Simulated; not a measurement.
# SiC/AlN/HfN: a contact from a semiconductor to a metal, part 4 of 5

Aim: where the metal's Fermi level sits in the semiconductor's gap in SiC/AlN/HfN, and what the stack passes. The semiconductor is SiC zinc blende(111), undoped, with its far face capped by hydrogen, and the metal is HfN rock salt(111), with AlN zinc blende(111) between them (whole bilayers). After relaxation the nearest pair at the metal is Hf–Al at 3.22 Å, at a slant. The common net has a side of 3.111 Å, which strains the semiconductor by +0.4 %, the layer between by +0.0 % and the metal by -2.9 %, against typed lattice constants near PBE's. The first steps treat the bulk crystals alone.

PBE DFT, plane waves, PAW files (the session's first sound run).

So far, transmission at the Fermi level (a spin, zone mean): step 5 (T(E) from the semiconductor into the metal, atomic planes …) 0.00242. Also channels of the lower lead: step 5 0.0278.

**6. The contact's transmission, atomic planes in the barrier 6, gap between the electrodes 10.33 Å**

Level of this step: PBE DFT, plane waves, PAW files; ballistic transmission by layer matching between semi-infinite leads.

System of this step: SiC/AlN/HfN. The cell holds 34 atoms: 7 C, 7 Si, 9 N, 3 Al, 7 Hf and 1 H. Its edges and angles: a = 3.111 Å, b = 3.111 Å, c = 57.400 Å, α = 90.0°, β = 90.0°, γ = 120.0°. Regions: left electrode, 14 atoms (7 C and 7 Si); barrier, 6 atoms (3 N and 3 Al); right electrode, 13 atoms (7 Hf and 6 N). Vacuum lies along c.

A thicker layer between them.

Contents of input.yaml:

```yaml
crystal:
  lattice:
    - [3.111, 0.0, 0.0]
    - [-1.5555, 2.6942050312, 0.0]
    - [0.0, 0.0, 57.3998931162]
  atoms:
    - { symbol: C, position: [0.66666667, 0.33333333, 0.1411152453] }
    - { symbol: Si, position: [0.0, 0.0, 0.1520766984] }
    - { symbol: C, position: [0.0, 0.0, 0.1851294575] }
    - { symbol: Si, position: [0.33333333, 0.66666667, 0.1960909106] }
    - { symbol: C, position: [0.33333333, 0.66666667, 0.2291436697] }
    - { symbol: Si, position: [0.66666667, 0.33333333, 0.2401051227] }
    - { symbol: C, position: [0.66666667, 0.33333333, 0.2731578818] }
    - { symbol: Si, position: [0.0, 0.0, 0.2841193349] }
    - { symbol: C, position: [0.0, 0.0, 0.317172094] }
    - { symbol: Si, position: [0.33333333, 0.66666667, 0.3281335471] }
    - { symbol: C, position: [0.33333333, 0.66666667, 0.3611863062] }
    - { symbol: Si, position: [0.66666667, 0.33333333, 0.3721477592] }
    - { symbol: C, position: [0.66666667, 0.33333333, 0.4054300742] }
    - { symbol: Si, position: [0.0, 0.0, 0.4157742428] }
    - { symbol: "N", position: [0.0, 0.0, 0.4471431112] }
    - { symbol: Al, position: [0.33333333, 0.66666667, 0.4592195956] }
    - { symbol: "N", position: [0.33333333, 0.66666667, 0.4915731465] }
    - { symbol: Al, position: [0.66666667, 0.33333333, 0.5036797475] }
    - { symbol: "N", position: [0.66666667, 0.33333333, 0.5361392172] }
    - { symbol: Al, position: [0.0, 0.0, 0.5491340616] }
    - { symbol: Hf, position: [0.33333333, 0.66666667, 0.5956542334] }
    - { symbol: "N", position: [0.66666667, 0.33333333, 0.6194671395] }
    - { symbol: Hf, position: [0.0, 0.0, 0.64244598] }
    - { symbol: "N", position: [0.33333333, 0.66666667, 0.6660062373] }
    - { symbol: Hf, position: [0.66666667, 0.33333333, 0.6895664947] }
    - { symbol: "N", position: [0.0, 0.0, 0.713126752] }
    - { symbol: Hf, position: [0.33333333, 0.66666667, 0.7366870094] }
    - { symbol: "N", position: [0.66666667, 0.33333333, 0.7602472667] }
    - { symbol: Hf, position: [0.0, 0.0, 0.783807524] }
    - { symbol: "N", position: [0.33333333, 0.66666667, 0.8073677814] }
    - { symbol: Hf, position: [0.66666667, 0.33333333, 0.8309280387] }
    - { symbol: "N", position: [0.0, 0.0, 0.8544882961] }
    - { symbol: Hf, position: [0.33333333, 0.66666667, 0.8780485534] }
    - { symbol: H, position: [0.66666667, 0.33333333, 0.1219514466] }
kpoints:
  mp_grid: { grid: [12, 12, 1] }
scf:
  occupations: { method: fermi_dirac, width: 0.1 }
  max_iter: 150
hamiltonian:
  xc: pbe
efield:
  axis: 3
  dipole_correction: true
output:
  transmission:
    kmesh: [18, 18]
    e_range: [-2.5, 2.5]
    de: 0.05
    leads: [[5, 7], [26, 28]]
  dos: { projected: true, e_range: [-6, 5], de: 0.05 }
  write_potential: true
  write_density: true
  volumetric_format: npy
```

Run with:

```
$ dft run input.yaml --threads 4 --pin off --max-ram 10240MiB --backend cpu --events-out ev --progress --plain --runs-dir out
```

Numbers of over 12 decimals in the logs are rounded to 6 here.

Log:

```text
[...]
Crystal: 34 atoms, lattice volume = 481.107 Å³
Basis set: ecut = 420 eV, 9335 PW (Γ)
Bands: 181, of which v1, the nominal top of the filled ones, is band 147 counted from 1 (146 counted from 0)
Symmetry: 6 space group operations
[...]
k-points: 19 of 144 (time reversal used)
[...]
SCF iter   1: F=—  HF=-121371.006072 eV  |F-HF|=—  |Δ(HF+E_count)|=         —  Δρ=1.32e-2  dr2=1.99e2  ethr=1.77e-3  p=-0.021 e·Å  D=-7.77e-3 V/Å  ΔV_dip=0.45 eV  dr2_dipole=2.59e2  V_vac-E_F(+/−)=4.84/4.46 eV  ⟨swp⟩=7.0  Hψ=14945  notcnv=0  defer=198
[...]
SCF iter  16: F=-121369.961178 eV  HF=-121369.961178 eV  |F-HF|=3.61e-8  |Δ(HF+E_count)|=   1.51e-9  Δρ=9.38e-7  dr2=2.32e-8  ethr=3.41e-11  p=-0.082 e·Å  D=-3.09e-2 V/Å  ΔV_dip=1.77 eV  dr2_dipole=1.77e-8  V_vac-E_F(+/−)=4.51/2.77 eV  ⟨swp⟩=17.7  Hψ=15255  notcnv=0
[...]
SCF 1 converged in 16 iterations: F = -121369.961178 eV  dr2 = 2.32e-8
[...]
transmission: 180 of 1776 steps passed
transmission: 356 of 1776 steps passed
[...]
transmission: 1776 of 1776 steps passed
[...]
SCF converged after 16 iterations
Free energy (F): -121369.961178 eV
[...]
Internal energy: -121369.757293 eV  (E = F + TS)
E sigma→0 (E₀):  -121369.859236 eV
Entropy (-TS):   -0.203885 eV (-5.997 meV/atom)
Fermi energy:    11.644177 eV
Dipole field:    D = -0.030782 V/Å  (p = -0.081843 e·Å, saw-weighted, corrected)
Work function:   Φ+ = 4.5047 eV (in doubt: plateau slope 2.1e-1 eV/Å)   Φ− = 2.7695 eV
[...]
--- Band table (eV; the first three rows and the last of 19) ---
  k-point 0: bands = [... 143 lower, 10.7481, 11.1862, 11.6371, 11.7302, 11.7302, 12.1469, 12.1469, 12.1904, ... 30 higher]
  k-point 1: bands = [... 143 lower, 10.8366, 11.0934, 11.3916, 11.7414, 11.9352, 11.9708, 12.2961, 12.3342, ... 30 higher]
  k-point 2: bands = [... 143 lower, 10.3308, 10.7712, 11.2629, 11.6169, 11.9084, 12.3230, 12.5188, 12.5211, ... 30 higher]
  k-point 18: bands = [... 143 lower, 11.4464, 11.7258, 12.6246, 12.6460, 12.6694, 12.7147, 12.9264, 13.2314, ... 30 higher]
--- Transmission ---
  basis      : 73 plane waves across, 48 finite elements along
  points     : 37, standing for a mesh of 18 x 18
[...]
channels       : 2.777778e-2 a spin
[...]
slowest decay  : 0.0765 /Å at (0.4444, 0.0556)
[...]
channels       : 1.222222e0 a spin
[...]
slowest decay  : 0.3858 /Å at (0.3333, 0.3333)
  junction   : crystal 0 to crystal 1, 16.94 to 42.12 Å
    transmission   : 1.580362e-3 a spin
[...]
```

The job ended after 3.1 min (4 threads of Arm Neoverse V2, shared host; peak memory 3.1 GiB; 12 min of CPU time).

This step gave:

| Quantity | Value |
| --- | --- |
| free energy | -121369.9612 eV |
| Fermi energy | 11.64 eV |
| transmission at the Fermi level (a spin, zone mean) | 0.001580 |
| potential step in the lower lead | 114.3 meV |
| potential step in the upper lead | 23.9 meV |

One spin. Table of transmission, zone mean by energy, zero at the Fermi level:

```csv
energy (eV),"transmission, zone mean"
-2.400,2.1e-4
-2.200,4.7e-4
-2.000,1.4e-4
-1.800,0
-1.600,0
-1.400,0
-1.200,0
-1.000,0
-0.800,0
-0.600,0
-0.400,0
-0.200,0
0.000,0.00158
0.200,0.0400
0.250,0.0509
0.400,0.0309
0.450,0.0412
0.600,0.0188
0.800,0.0124
1.000,0.0131
1.200,0.0141
1.400,0.0192
1.600,0.0331
1.800,0.0466
2.000,0.0656
2.200,0.0811
2.400,0.128
```

One spin. Table of open channels, zone mean by energy, zero at the Fermi level:

```csv
energy (eV),lower lead,upper lead
-2.400,0.861,0.324
-2.200,0.620,0.417
-2.000,0.435,0.417
-1.800,0.287,0.528
-1.600,0.102,0.620
-1.400,0,0.694
-1.200,0,0.694
-1.000,0,0.864
-0.800,0,0.957
-0.600,0,1.03
-0.400,0,1.07
-0.200,0,1.09
0.000,0.0278,1.22
0.200,0.0648,1.35
0.400,0.120,1.52
0.600,0.176,1.5
0.800,0.213,1.61
1.000,0.306,1.63
1.200,0.343,1.57
1.400,0.361,1.69
1.600,0.472,1.70
1.800,0.528,1.69
2.000,0.602,1.67
2.200,0.676,1.90
2.400,0.861,2.14
```

Transmission over k1 and k2. At 0.0000 eV from the Fermi level.

Values, 12 rows by 16 columns, each cell a mean:
```
0.001 0.007 0.000 0.000 0.000 0.000 0.000 0.000 0.008 0.000 0.000 0.000 0.000 0.000 0.000 0.000
0.000 0.000 0.000 0.000 0.000 0.000 0.000 0.000 0.000 0.000 0.000 0.000 0.000 0.000 0.000 0.000
0.000 0.000 0.000 0.000 0.000 0.000 0.000 0.000 0.000 0.000 0.000 0.000 0.000 0.000 0.000 0.000
0.000 0.000 0.000 0.000 0.000 0.000 0.000 0.000 0.000 0.000 0.000 0.000 0.000 0.000 0.000 0.000
0.000 0.000 0.000 0.000 0.000 0.000 0.000 0.000 0.000 0.000 0.000 0.000 0.000 0.000 0.000 0.000
0.087 0.007 0.000 0.000 0.000 0.000 0.000 0.000 0.000 0.000 0.000 0.000 0.000 0.000 0.000 0.008
0.000 0.000 0.000 0.000 0.000 0.000 0.000 0.000 0.000 0.000 0.000 0.000 0.000 0.000 0.000 0.000
0.000 0.000 0.000 0.000 0.000 0.000 0.000 0.000 0.000 0.000 0.000 0.000 0.000 0.000 0.000 0.000
0.000 0.000 0.000 0.000 0.000 0.000 0.000 0.000 0.000 0.000 0.000 0.000 0.000 0.000 0.000 0.000
0.000 0.000 0.000 0.000 0.000 0.000 0.000 0.000 0.000 0.000 0.000 0.000 0.000 0.000 0.000 0.000
0.000 0.000 0.000 0.000 0.000 0.000 0.000 0.000 0.004 0.000 0.000 0.000 0.000 0.000 0.000 0.004
0.086 0.000 0.000 0.000 0.000 0.000 0.000 0.000 0.090 0.000 0.000 0.000 0.000 0.000 0.000 0.004
```
Columns: k1 (b1) from -0.5 to 0.444; rows upwards: k2 (b2) from -0.5 to 0.444.

Projected DOS an atom over height of the atomic layer and energy from the Fermi level. Layers: H C Si C Si C Si C Si C Si C Si C Si N Al N Al N Al Hf N Hf N Hf N Hf N Hf N Hf N Hf; projections on atoms miss part of the total, and the computed bands can run out at the top of the range; a column is the mean of 3 neighbouring layers, the last of those left over.

Ten even steps from '0' (0.00 states/eV) to '9' (1.70 states/eV), each cell a mean:
```
110000043533
111110143636
112121253539
112121142436
101111043538
000011032227
000000021214
000000021213
000000031213
000000031218
000000011108
000000021117
000000120103
000000010015
121100110001
132200200000
232311200000
232323201010
132325323231
132324234342
122225268683
212223158772
```
Columns: height of the atomic layer (Å) from 7.94 to 50.4 (not evenly spaced); rows upwards: energy from the Fermi level (eV) from -6 to 5.05.

The semiconductor's channels close between -1.50 and -0.10 eV. In the worse lead the potential repeats within 114 meV, which the program flags as too much for a lead, so a field runs through the lead, as a polar stacking gives, or the lead is short. At one or more of this run's solves the program warned of density in the dipole ramp over its bound, where dipole, forces and levels can be off.

**7. T(E) from the semiconductor into the metal, atomic planes in the barrier 8, gap between the electrodes 12.88 Å**

System of this step: SiC/AlN/HfN. The cell holds 36 atoms: 7 C, 7 Si, 10 N, 4 Al, 7 Hf and 1 H. Cell: a = 3.111 Å, b = 3.111 Å, c = 59.958 Å, α = 90.0°, β = 90.0°, γ = 120.0°. Regions: left electrode, 14 atoms (7 C and 7 Si); barrier, 8 atoms (4 N and 4 Al); right electrode, 13 atoms (7 Hf and 6 N). Vacuum lies along c.

A thicker layer between them.

Contents of input.yaml:

```yaml
crystal:
  lattice:
    - [3.111, 0.0, 0.0]
    - [-1.5555, 2.6942050312, 0.0]
    - [0.0, 0.0, 59.9579808115]
  atoms:
    - { symbol: C, position: [0.66666667, 0.33333333, 0.1350946094] }
    - { symbol: Si, position: [0.0, 0.0, 0.1455883957] }
    - { symbol: C, position: [0.0, 0.0, 0.1772309696] }
    - { symbol: Si, position: [0.33333333, 0.66666667, 0.1877247558] }
    - { symbol: C, position: [0.33333333, 0.66666667, 0.2193673297] }
    - { symbol: Si, position: [0.66666667, 0.33333333, 0.229861116] }
    - { symbol: C, position: [0.66666667, 0.33333333, 0.2615036899] }
    - { symbol: Si, position: [0.0, 0.0, 0.2719974761] }
    - { symbol: C, position: [0.0, 0.0, 0.3036400501] }
    - { symbol: Si, position: [0.33333333, 0.66666667, 0.3141338363] }
    - { symbol: C, position: [0.33333333, 0.66666667, 0.3457764102] }
    - { symbol: Si, position: [0.66666667, 0.33333333, 0.3562701964] }
    - { symbol: C, position: [0.66666667, 0.33333333, 0.3881325323] }
    - { symbol: Si, position: [0.0, 0.0, 0.3980353704] }
    - { symbol: "N", position: [0.0, 0.0, 0.4280658962] }
    - { symbol: Al, position: [0.33333333, 0.66666667, 0.4396271414] }
    - { symbol: "N", position: [0.33333333, 0.66666667, 0.4706003386] }
    - { symbol: Al, position: [0.66666667, 0.33333333, 0.4821904154] }
    - { symbol: "N", position: [0.66666667, 0.33333333, 0.5132650124] }
    - { symbol: Al, position: [0.0, 0.0, 0.5248550892] }
    - { symbol: "N", position: [0.0, 0.0, 0.5559296862] }
    - { symbol: Al, position: [0.33333333, 0.66666667, 0.5683701098] }
    - { symbol: Hf, position: [0.66666667, 0.33333333, 0.6129055136] }
    - { symbol: "N", position: [0.0, 0.0, 0.6357024498] }
    - { symbol: Hf, position: [0.33333333, 0.66666667, 0.6577009056] }
    - { symbol: "N", position: [0.66666667, 0.33333333, 0.6802559723] }
    - { symbol: Hf, position: [0.0, 0.0, 0.7028110389] }
    - { symbol: "N", position: [0.33333333, 0.66666667, 0.7253661056] }
    - { symbol: Hf, position: [0.66666667, 0.33333333, 0.7479211722] }
    - { symbol: "N", position: [0.0, 0.0, 0.7704762389] }
    - { symbol: Hf, position: [0.33333333, 0.66666667, 0.7930313055] }
    - { symbol: "N", position: [0.66666667, 0.33333333, 0.8155863722] }
    - { symbol: Hf, position: [0.0, 0.0, 0.8381414388] }
    - { symbol: "N", position: [0.33333333, 0.66666667, 0.8606965055] }
    - { symbol: Hf, position: [0.66666667, 0.33333333, 0.8832515721] }
    - { symbol: H, position: [0.66666667, 0.33333333, 0.1167484279] }
kpoints:
  mp_grid: { grid: [12, 12, 1] }
scf:
  occupations: { method: fermi_dirac, width: 0.1 }
  max_iter: 150
hamiltonian:
  xc: pbe
efield:
  axis: 3
  dipole_correction: true
output:
  transmission:
    kmesh: [18, 18]
    e_range: [-2.5, 2.5]
    de: 0.05
    leads: [[5, 7], [28, 30]]
  dos: { projected: true, e_range: [-6, 5], de: 0.05 }
  write_potential: true
  write_density: true
  volumetric_format: npy
```

Log:

```text
[...]
Crystal: 36 atoms, lattice volume = 502.548 Å³
Basis set: ecut = 420 eV, 9753 PW (Γ)
Bands: 187, of which v1, the nominal top of the filled ones, is band 151 counted from 1 (150 counted from 0)
Symmetry: 6 space group operations
[...]
k-points: 19 of 144 (time reversal used)
[...]
points     : 37, standing for a mesh of 18 x 18
[...]
channels       : 2.777778e-2 a spin
[...]
slowest decay  : 0.0762 /Å at (0.4444, 0.0556)
[...]
channels       : 1.222222e0 a spin
[...]
slowest decay  : 0.3858 /Å at (0.3333, 0.3333)
  junction   : crystal 0 to crystal 1, 16.94 to 44.68 Å
    transmission   : 5.339574e-4 a spin
[...]
[key lines of the parts left out:]
SCF converged after 16 iterations
Free energy (F): -122294.128932 eV
Fermi energy:    11.561400 eV
Dipole field:    D = -0.029528 V/Å  (p = -0.082006 e·Å, saw-weighted, corrected)
Work function:   Φ+ = 4.4955 eV (in doubt: plateau slope 2.7e-1 eV/Å)   Φ− = 2.7660 eV
```

Run time: 3.6 min. Hardware: 4 threads; peak memory 3.3 GiB.

The semiconductor's channels close between -1.50 and -0.10 eV. In the worse lead the potential repeats within 114 meV, which the program flags as too much for a lead, so a field runs through the lead, as a polar stacking gives, or the lead is short. At one or more of this run's solves the program warned of density in the dipole ramp over its bound, where dipole, forces and levels can be off.

**8. The series together**

Times are for 4 threads of Arm Neoverse V2, shared host. The runs compared:

```csv
no.,gap between the electrodes (Å),potential step in the lower lead (meV),time,memory (GiB)
1,7.77,105.6,3 min,2.9
2,10.33,114.3,3.1 min,3.1
3,12.88,114,3.6 min,3.3
```

The runs together. The transmission, zone mean by energy, zero at the Fermi level:

```csv
energy (eV),7.77,10.33,12.88
-2.50,0.00227,2.5e-4,3.8e-5
-2.35,0.00182,1.7e-4,2.2e-5
-2.25,0.00145,1.2e-4,1.5e-5
-2.10,0.00196,2.8e-4,4.4e-5
-1.95,6.9e-4,8.8e-5,1.3e-5
-1.80,0,0,0
-1.70,0,0,0
-1.55,0,0,0
-1.40,0,0,0
-1.30,0,0,0
-1.15,0,0,0
-1.00,0,0,0
-0.90,0,0,0
-0.75,0,0,0
-0.60,0,0,0
-0.45,0,0,0
-0.35,0,0,0
-0.20,0,0,0
-0.05,0.00120,6.8e-4,2.1e-4
0.00,0.00242,0.00158,5.3e-4
0.05,0.00409,0.00349,0.00134
0.20,0.0251,0.0400,0.0244
0.35,0.0337,0.0212,0.0117
0.45,0.0369,0.0412,0.0375
0.50,0.0465,0.0303,0.0155
0.60,0.0347,0.0188,0.0114
0.75,0.0266,0.00986,0.00626
0.80,0.0472,0.0124,0.00745
0.90,0.0320,0.0114,0.00788
1.00,0.0449,0.0131,0.00974
1.15,0.0290,0.0130,0.0131
1.30,0.0330,0.0161,0.0184
1.40,0.0349,0.0192,0.0223
1.55,0.0477,0.0298,0.0294
1.70,0.0530,0.0399,0.0325
1.80,0.0531,0.0466,0.0332
1.85,0.0721,0.0637,0.0469
1.95,0.0564,0.0608,0.0365
2.10,0.0676,0.0698,0.0386
2.25,0.0766,0.0872,0.0468
2.35,0.103,0.116,0.0562
2.45,0.156,0.135,0.0689
2.50,0.148,0.140,0.0663
```

(Part 4 of 5 ends here.)

[Logs are printed without paths, hosts, clocks, repeated set-up lines and the standing remarks that a program may print on its own settings, such as how far it seeks lower states.]

[Hosts, paths, dates, database ids (printed as entryN), source tags and the programs' standing remarks are cut or masked in the printed files.]
